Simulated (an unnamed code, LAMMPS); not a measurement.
# Charge trapping in amorphous 63SiO2-37Rb2O (mol %) (105 atoms), part 3 of 5

Does an extra electron or hole in amorphous 63SiO2-37Rb2O (mol %) (105 atoms) stay spread out, or do the atoms trap it?

unnamed code; Kohn-Sham DFT, RPBE, PAW (set soft_2), plane waves.

The cell: 22 Si, 26 Rb and 57 O. The quench rate of 100 K/ps is orders of magnitude faster than experiment. The starting topology of bonds comes from the classical model. The Brillouin zone is sampled at Γ only, in a cell whose shortest periodic width is 12 Å.

So far. Step 2 (Single point at the start): The r.m.s. force at the start is 0.67 eV/Å. Step 3 (Relaxation): The relaxation converged after 46 steps, 8.92 eV below its start, with a largest force component of 0.028 eV/Å.

### Step 4. Single point at the relaxed geometry

One more single point at the end of the walk gives the fuller output and checks the residual forces.

File input.yaml:

```yaml
crystal:
  lattice:
    - [11.98206, 0.0, 0.0]
    - [0.0, 11.98206, 0.0]
    - [0.0, 0.0, 11.98206]
  atoms:
    - { symbol: Si, position: [0.57422, 0.19615, 0.10414] }
    - { symbol: Si, position: [0.78285, 0.4053, 0.88391] }
    - { symbol: Si, position: [0.58674, 0.07588, 0.86355] }
    - { symbol: Si, position: [0.84255, 0.03105, 0.7693] }
    - { symbol: Si, position: [0.59031, 0.71427, 0.60814] }
    - { symbol: Si, position: [0.15594, 0.28891, 0.91173] }
    [... 93 atom lines left out ...]
    - { symbol: O, position: [0.27445, 0.34701, 0.15576] }
    - { symbol: O, position: [0.05491, 0.45424, 0.24767] }
    - { symbol: O, position: [0.93165, 0.07709, 0.8675] }
    - { symbol: O, position: [0.18008, 0.31742, 0.32884] }
    - { symbol: O, position: [0.26781, 0.17023, 0.4696] }
    - { symbol: O, position: [0.32356, 0.83198, 0.42377] }
kpoints:
  mp_grid: { grid: [1, 1, 1] }
hamiltonian:
  xc: rpbe
scf:
  occupations: { method: fixed }
output:
  forces: true
  stress: true
  populations: true
  dos:
    method: { smearing: { sigma: 0.08 } }
    de: 0.1
    projected: { site_lists: { O: [O], Rb: [Rb], Si: [Si] } }
  eigenvalues: true
  write_density: true
  write_potential: true
  volumetric_format: npy
```

The run is started by

```bash
> dft run input.yaml --threads 4 --pin off --max-ram 8192MiB --backend cpu --events-out ev --progress --plain --runs-dir out
```

Numbers of over 12 decimals in the logs are rounded to 6 here.

Output:

```text
[...]
Crystal: 105 atoms, lattice volume = 1720.262 Å³
Basis set: ecut = 420 eV, 33401 PW (Γ), exchange–correlation on 162×162×162 points (8 copies of the dense FFT grid, shifted against one another)
Bands: 437, of which v1, the nominal top of the filled ones, is band 332 counted from 1 (331 counted from 0)
Symmetry: 1 space group operations
[...]
k-points: 1
[...]
SCF iter   1: F=—  HF=-131725.461324 eV  |F-HF|=—  |Δ(HF+E_count)|=         —  Δρ=4.03e-3  dr2=3.46e-1  ethr=1.77e-3  ⟨swp⟩=5.0  Hψ=1617  notcnv=0  defer=103
[...]
SCF iter  10: F=-131725.431292 eV  HF=-131725.431292 eV  |F-HF|=3.78e-9  |Δ(HF+E_count)|=   6.40e-9  Δρ=1.26e-6  dr2=2.31e-8  ethr=1.51e-11  ⟨swp⟩=22.0  Hψ=4411  notcnv=0
SCF 1 converged in 10 iterations: F = -131725.431292 eV  dr2 = 2.31e-8
[...]
SCF converged after 10 iterations
Free energy (F): -131725.431292 eV
[...]
Internal energy: -131725.431292 eV  (E = F + TS)
E sigma→0 (E₀):  -131725.431292 eV
Fermi energy:    5.663645 eV
[...]
--- Forces (eV/Å), atoms counted from 1 ---
  atom   1  Si    -0.00123673    -0.00718459    -0.00396698
  atom   2  Si    -0.00394714    -0.00109566     0.01041063
  atom   3  Si    -0.00703922    -0.00179604     0.00213882
  atom   4  Si    -0.00154098     0.00739175    -0.00360191
  atom   5  Si    -0.00264994     0.01105643     0.00726971
  atom   6  Si     0.01255357     0.00334225    -0.00646674
  atom   7  Si    -0.01129275     0.00068789     0.00891493
  atom   8  Si    -0.01027875     0.02543158     0.00340005
  atom   9  Si    -0.00913576    -0.00310982    -0.00648068
  atom  10  Si    -0.00671223    -0.00056817    -0.00758150
  atom  11  Si     0.01696258    -0.00164946     0.00861932
  atom  12  Si     0.00155439    -0.00340685    -0.00076102
  atom  13  Si    -0.00638103     0.00251716    -0.01604060
  atom  14  Si    -0.00333754    -0.00025372    -0.00046772
[...]
atom 104  O     -0.00049327     0.00378917    -0.00357741
  atom 105  O      0.00215288    -0.00082977    -0.00120136
  max |Σ_I F_I| component: 4.01e-5 eV/Å
--- Stress (GPa, compression-positive) ---
        5.251520      -0.626911      -0.053817
       -0.626911       6.191208      -0.448283
       -0.053819      -0.448283       6.627544
  P = ⅓ Tr σ = 6.0234 GPa (60.234 kbar)
--- Band table (eV) ---
[...]
--- Löwdin populations: 105 sites ---
  site symbol       q [e]
     0     Si      2.2979
     1     Si      2.2595
     2     Si      2.4202
[...]
104      O      7.0284
  spilling = 0.010719 (of n_electrons = 664.000000)
```

Elapsed: 28 s, on 4 threads of AMD EPYC 7R43, shared host; peak memory 2.4 GiB; 1.8 min of CPU time.

Read from the output:

```yaml
free_energy: -131725.4313 eV
free_energy_per_atom: -1254.5279 eV/atom
scf_cycles: 10
pressure: 6.023 GPa
r_m_s_force_component: 0.00585 eV/Å
longest_force: 0.02764 eV/Å
fermi_energy: 5.664 eV
spacing_of_highest_filled_and_lowest_empty_level: 2.723 eV
spilling_of_the_projection: 0.01072
```

Löwdin charges by element and coordination (they lack the spilled electrons, 0.068 e an atom on average):

```
element  coordination  atoms  mean charge (e)  spread   least    most
      O           all     57           -0.908  0.0947   -1.07  -0.794
      O             2      1           -0.801       0  -0.801  -0.801
      O             3      9           -0.813  0.0125  -0.831  -0.794
      O             4     16           -0.845  0.0562   -1.00  -0.795
      O             5     11           -0.903  0.0775   -1.03  -0.832
      O             6     20            -1.01  0.0409   -1.07  -0.875
     Rb           all     26            0.888  0.0091   0.870   0.908
     Rb             5      4            0.882  0.0099   0.870   0.897
     Rb             6      4            0.883  0.0044   0.878   0.890
     Rb             7      9            0.886  0.0063   0.878   0.897
     Rb             8      9            0.895  0.0083   0.879   0.908
     Si           all     22             1.63  0.0768    1.48    1.75
     Si             4     21             1.63  0.0782    1.48    1.75
     Si             5      1             1.59       0    1.59    1.59
```

Density of states as counts of states in windows of 1 eV (from the Fermi level), total and the larger projections:

```
from (eV)  to (eV)  total   O p  Rb p  Si p
      -10       -9  104.3   7.7  92.4   1.1
       -9       -8   12.4   8.1   0.7   1.2
       -8       -7   17.4  12.5   0.4   2.7
       -7       -6   18.4  13.9   0.3   3.3
       -6       -5   16.6  12.9   0.2   1.9
       -5       -4   43.1  35.2   0.5   3.4
       -4       -3   62.0  53.9   0.8   3.1
       -3       -2   52.4  47.6   0.6   1.6
       -2       -1   71.3  65.5   0.9   2.0
       -1        0   34.9  33.1   0.4   0.3
        0        1    1.8   1.7   0.0   0.0
        1        2    0.0   0.0   0.0   0.0
        2        3    2.0   0.1   0.0   0.0
        3        4    2.0   0.1   0.0   0.0
        4        5    7.8   0.4   0.1   0.3
```

The curve was stored every 0.100 eV, coarse against its broadening of 0.08 eV, so these counts are rough.

With fixed occupations the program's Fermi level is the highest filled level; weight inside the gap is the broadening of levels at its edges.

Between -26 and -10 eV lie 221 more states.

The levels nearest the highest filled one (over half full), pooled over k-points and spins:

```
level less the highest filled one (eV)  occupation
                                -0.440           2
                                -0.294           2
                                -0.244           2
                                -0.105           2
                               -0.0401           2
                                     0           2
                                  2.72           0
                                  3.79           0
                                  4.61           0
                                  4.65           0
                                  4.81           0
                                  4.94           0
```

Electrostatic potential energy in the bc plane at fractional x = 0.183, with atoms of Si and Rb and O within 0.2 Å of it. With pseudopotentials it is smooth inside the atoms' cores, unlike the true potential.

Values in eV, 13 rows by 16 columns, each cell a mean:
```
  6   7   9   0 -26 -14 -24 -20  -6  -7 -31 -11 -19 -14  -5   9
  8   8   9   1 -29 -15  -5   0   8   7  -2   8   9  -2   0  10
  7   7  10 -10 -27   7   8   0  -9   4   9   8   5   6   9   8
  5   2   7   5   1  11   7 -22 -44  -5   8   8   1   1   7   8
 -1 -13   1   9  11  11  10   3  -3   6  10  10   8   7   9   8
  5   3   7   8   7 -23 -16   9   7   8  10  11  10   9  10   9
  8  10   9 -12 -33 -14   1   9   2   3   8  10  10  10   9   8
 -6   5   8 -11 -30  -4  10   9   6   6   7   7   8   9   8   1
-46  -7   8   9 -14 -32   2   3   9   9  -3 -29 -13   6   5 -22
 -7   5  10  11   7  -4 -31 -36   2   8 -12 -45 -26   5   6   0
  8  10  11  10  10   7 -12 -16  -9   6   7   1   5   9   8   8
  4   7   9   8   9  10   9   5 -26  -2  10   6   3   7   8   5
 -2   5   9   8   6   8   9   3 -10   2   6 -17 -40  -7   8   3
```
Columns run along b (12.0 Å; values clipped at the 3rd and 97th percentile), rows up along c (12.0 Å). Atoms in or near the plane, at fractional coordinates: Si at (0.26, 0.46), Si at (0.43, 0.24), Rb at (0.72, 0.28), O at (0.25, 0.78), O at (0.42, 0.93), O at (0.36, 0.55), O at (0.64, 0.94), O at (0.32, 0.33).

Valence density in the bc plane at fractional x = 0.183, with atoms of Si and Rb and O within 0.2 Å of it. It is the smooth field of the valence electrons, not physical close to the nuclei.

Ten steps, logarithmic in the rise over the least value, from '0' (0.0 e/Å³) to '9' (6.9 e/Å³), each cell a mean:
```
2211124554335788643468875334666422
1000013443246899643469985335788631
0000012343335677421246653224677521
0000013566533333221122221012343210
0000024799742113444310000122221000
0011124798641125676531001234431000
1233212455321135777641001244431000
2455421111111124666531111223321111
3566531001233322333211233321111111
2445421012467742111011344321001111
0122211223689963111111233211000000
0001223334678753233321111110000000
0011234422444421234431000000000000
3321233333343211123321000000000012
6653112235665311122111123321000245
7764101247997432232212456653101357
7653100147997533332213677765201256
5432100024555422332113677765200124
1111110001223322333212456653100001
0112211001223333566532123321000000
1111111111222223689852111121100001
3321111111111113578742112332210012
5432112221101112355432223333221124
4432123443222344433344444223332223
```
Columns run along b (12.0 Å), rows up along c (12.0 Å). Atoms in or near the plane, at fractional coordinates: Si at (0.26, 0.46), Si at (0.43, 0.24), Rb at (0.72, 0.28), O at (0.25, 0.78), O at (0.42, 0.93), O at (0.36, 0.55), O at (0.64, 0.94), O at (0.32, 0.33).

The highest filled and lowest empty levels differ by 2.72 eV (at Γ alone); a semilocal functional tends to put such gaps too low. In a disordered cell it changes from sample to sample, and tail or defect levels can set it. Mean Löwdin charges: O -0.91, Rb +0.89, Si +1.63 e (they miss 1.1 % of the electrons, so they add up to more than the cell's charge).

### Step 5. An extra electron, atoms held

The electron count changes by one with the atoms held: a vertical process, on a uniform background, with spin and a narrow Fermi–Dirac smearing. Its energy against the neutral cell hangs on the program's zero of potential.

File input.yaml:

```yaml
crystal:
  lattice:
    - [11.98206, 0.0, 0.0]
    - [0.0, 11.98206, 0.0]
    - [0.0, 0.0, 11.98206]
  atoms:
    [... the 105 atom lines of step 4 ...]
total_charge: -1
kpoints:
  mp_grid: { grid: [1, 1, 1] }
hamiltonian:
  xc: rpbe
scf:
  occupations: { method: fermi_dirac, width: 0.01 }
  lower_state_search: "off"
output:
  forces: true
  stress: true
  populations: intrinsic
  dos:
    method: { smearing: { sigma: 0.1 } }
    de: 0.1
    projected: { site_lists: { O: [O], Rb: [Rb], Si: [Si] } }
  eigenvalues: true
  write_density: true
  write_potential: true
  volumetric_format: npy
magnetization:
  spin_polarized: true
  initial_magnetization: 1
```

Output:

```text
[...]
Crystal: 105 atoms, lattice volume = 1720.262 Å³
Basis set: ecut = 420 eV, 33401 PW (Γ), exchange–correlation on 162×162×162 points (8 copies of the dense FFT grid, shifted against one another)
Bands: 438, of which v1, the nominal top of the filled ones, is band 333 counted from 1 (332 counted from 0)
Symmetry: 1 space group operations
[...]
k-points: 1
[...]
Starting moments: Σ|m| = 1 μB on 105 of 105 sites
[...]
SCF iter   1: F=—  HF=-131754.362893 eV  |F-HF|=—  |Δ(HF+E_count)|=         —  Δρ=2.89e-2 (↑2.85e-2 ↓2.89e-2)  dr2=1.21e2  dr2_m=2.13e-2  M=1.000 μB ∫|m|=1.014 μB  β_m=1.00  ethr=3.10e-3  ⟨swp⟩=6.0  Hψ=3838  notcnv=0  defer=182
[...]
spin=Collinear: Resta preconditioning applied to the charge; magnetization (m = ρ↑ − ρ↓) channel mixes plain (no charge-response kernel on spin).
SCF iter   2: F=—  HF=-131734.392199 eV  |F-HF|=—  |Δ(HF+E_count)|=         —  Δρ=1.96e-2 (↑1.96e-2 ↓1.96e-2)  dr2=5.91e1  dr2_m=2.59e-3  M=1.000 μB ∫|m|=1.044 μB  β_m=0.30  ethr=3.10e-3  ⟨swp⟩=3.0  Hψ=1363  notcnv=0  defer=201
[...]
SCF iter   7: F=—  HF=-131717.113414 eV  |F-HF|=—  |Δ(HF+E_count)|=   7.07e-2  Δρ=5.55e-4 (↑5.55e-4 ↓5.42e-4)  dr2=1.85e-2  dr2_m=2.30e-4  M=1.000 μB ∫|m|=1.022 μB  β_m=0.30  ethr=2.42e-5  ⟨swp⟩=5.0  Hψ=1288  notcnv=0  defer=195
[...]
spin-set hold released at iteration 7 (site moments contracting): the magnetisation degrees of freedom join the quasi-Newton model from the next iteration; the mixer history was flushed
SCF iter   8: F=—  HF=-131717.120956 eV  |F-HF|=—  |Δ(HF+E_count)|=   7.54e-3  Δρ=4.11e-4 (↑4.11e-4 ↓3.95e-4)  dr2=1.12e-2  dr2_m=1.28e-4  M=1.000 μB ∫|m|=1.022 μB  β_m=0.65  ethr=2.78e-6  ⟨swp⟩=3.0  Hψ=709  notcnv=0  defer=195
[...]
SCF iter  15: F=-131717.140859 eV  HF=-131717.140859 eV  |F-HF|=2.52e-8  |Δ(HF+E_count)|=   5.02e-8  Δρ=1.11e-6 (↑1.11e-6 ↓1.10e-6)  dr2=8.13e-8  dr2_m=2.36e-10  M=1.000 μB ∫|m|=1.022 μB  ethr=1.50e-11  ⟨swp⟩=24.0  Hψ=9366  notcnv=0
SCF 1 converged in 15 iterations: F = -131717.140859 eV  dr2 = 8.13e-8
[...]
SCF converged after 15 iterations
Magnetization: 1.0000 μB (333.0000 up, 332.0000 down)
Absolute magnetization: 1.0227 μB (∫|ρ↑−ρ↓|, with the PAW one-centre terms)
[...]
Per-site moments (μB) at R_I (Å): [(0.000226227, 0.669212), (0.000300371, 0.666821), (0.00014605, 0.659092), (0.000252715, 0.653445), (0.000365112, [...]
Free energy (F): -131717.140859 eV
[...]
Internal energy: -131717.140859 eV  (E = F + TS)
E sigma→0 (E₀):  -131717.140859 eV
Fermi energy:    8.669343 eV
[...]
--- Forces (eV/Å), atoms counted from 1 ---
  atom   1  Si     0.02732957    -0.07427642     0.07463828
  atom   2  Si     0.06991156     0.01371121    -0.05683043
  atom   3  Si     0.11690117    -0.07033012    -0.07091441
  atom   4  Si     0.21050604    -0.17539263    -0.40580005
  atom   5  Si     0.07876082     0.12996622    -0.12962628
  atom   6  Si    -0.01538605    -0.02416655    -0.08612851
  atom   7  Si     0.08957259     0.01583867     0.08632314
  atom   8  Si    -0.04742890     0.29687501     0.32642660
  atom   9  Si     0.09595507     0.16358141    -0.26812065
  atom  10  Si     0.10515060     0.07530501    -0.12523891
  atom  11  Si     0.23570340    -0.16846014     0.17646885
  atom  12  Si     0.01068964     0.06226320     0.04218895
  atom  13  Si    -0.08499015     0.08363303     0.02288899
  atom  14  Si    -0.06079205    -0.10199859     0.08848275
[...]
atom 104  O      0.14363831     0.14008658     0.00914739
  atom 105  O      0.32174350    -0.02479818    -0.00574190
  max |Σ_I F_I| component: 9.91e-5 eV/Å
--- Stress (GPa, compression-positive) ---
        5.080137      -0.628436      -0.001506
       -0.628436       6.042036      -0.477354
       -0.001507      -0.477354       6.534277
  P = ⅓ Tr σ = 5.8855 GPa (58.855 kbar)
--- Band table (eV) ---
[...]
--- intrinsic populations: 105 sites ---
  site symbol       q [e]    m [muB]
     0     Si      2.3190     0.0008
     1     Si      2.2817     0.0013
     2     Si      2.4409     0.0004
[...]
104      O      7.1731     0.0067
  spilling = 0.000000 (of n_electrons = 665.000000)
```

It took 76 s on 4 threads; peak memory 4 GiB; 4.9 min of CPU time.

An extra electron, atoms held: the energy stands 8.29 eV above that of the reference, with a moment of 1.00 μB.

The levels nearest the highest filled one (over half full), pooled over k-points and spins:

```
level less the highest filled one (eV)  occupation
                                 -2.86           1
                                 -2.81           1
                                 -2.81           1
                                     0           1
                                 0.452           0
                                  0.89           0
                                  1.24           0
                                  1.79           0
```

Spin density in the bc plane at fractional x = 0.183, with atoms of Si and Rb and O within 0.2 Å of it.

Values in units of 1e-3 e/Å³, 13 rows by 16 columns, each cell a mean:
```
 0.1  0.1  0.1  0.0  0.1  0.1  0.6  0.1  0.1  0.0  0.4  0.0  0.0  0.4  0.1  0.1
 0.1  0.2  0.1  0.1  0.1  0.2  0.2  0.1  0.0  0.0  0.1  0.1  0.2  0.3  0.1  0.1
 0.2  0.3  0.1  0.4 -0.1  0.1  0.1  0.0  0.0  0.1  0.2  0.6  1.1  0.4  0.1  0.1
 0.0  0.4  0.8  0.2  0.1  0.0  0.1  0.0 -0.1  0.0  0.1  0.2  0.2  0.0  0.0  0.1
 0.3  0.2  1.0  0.5  0.1  0.0  0.0  0.0  0.0  0.0  0.0 -0.1  0.0  0.3  0.5  0.2
 0.3  0.0  0.2  0.3  0.1  0.0  0.2  0.0  0.0  0.0 -0.1 -0.1  1.0  3.0  3.1  1.7
 0.8  0.1  0.0  0.1  0.1  0.2  0.2  0.1  0.1  0.0  0.2  0.8  2.7  4.8  4.9  2.8
 0.6  0.0  0.1  0.1  0.0  0.0  0.0  0.1  0.0  0.0  0.2  0.6  1.8  3.2  2.7  0.9
 1.2  2.0  0.7  0.2  0.1  0.2  0.0  0.1  0.0  0.0  0.0  2.0  1.4  0.8  0.5  2.0
 1.9  2.4  0.6  0.2  0.0  0.0  0.1  0.1  0.1  0.2  0.8  0.9  1.2  0.1  0.2  0.2
 0.5  0.3  0.1  0.1  0.1  0.1  0.2  0.1  0.1  0.1  0.6  0.6  0.0  0.1  0.3  0.4
 0.1  0.0  0.1  0.2  0.1  0.1  0.1  0.0  0.2  0.1  0.1  0.1  0.0  0.1  0.2  0.2
 0.0  0.0  0.0  0.0  0.1  0.1  0.0  0.1  0.1  0.1  0.0  0.1  0.1  0.2  0.2  0.1
```
Columns run along b (12.0 Å), rows up along c (12.0 Å). Atoms in or near the plane, at fractional coordinates: Si at (0.26, 0.46), Si at (0.43, 0.24), Rb at (0.72, 0.28), O at (0.25, 0.78), O at (0.42, 0.93), O at (0.36, 0.55), O at (0.64, 0.94), O at (0.32, 0.33).

(Part 3 of 5 ends here.)

[Logs are printed without paths, hosts, clocks, repeated set-up lines and the standing remarks that a program may print on its own settings, such as how far it seeks lower states.]

[Hosts, paths, dates, database ids (printed as entryN), source tags and the programs' standing remarks are cut or masked in the printed files.]
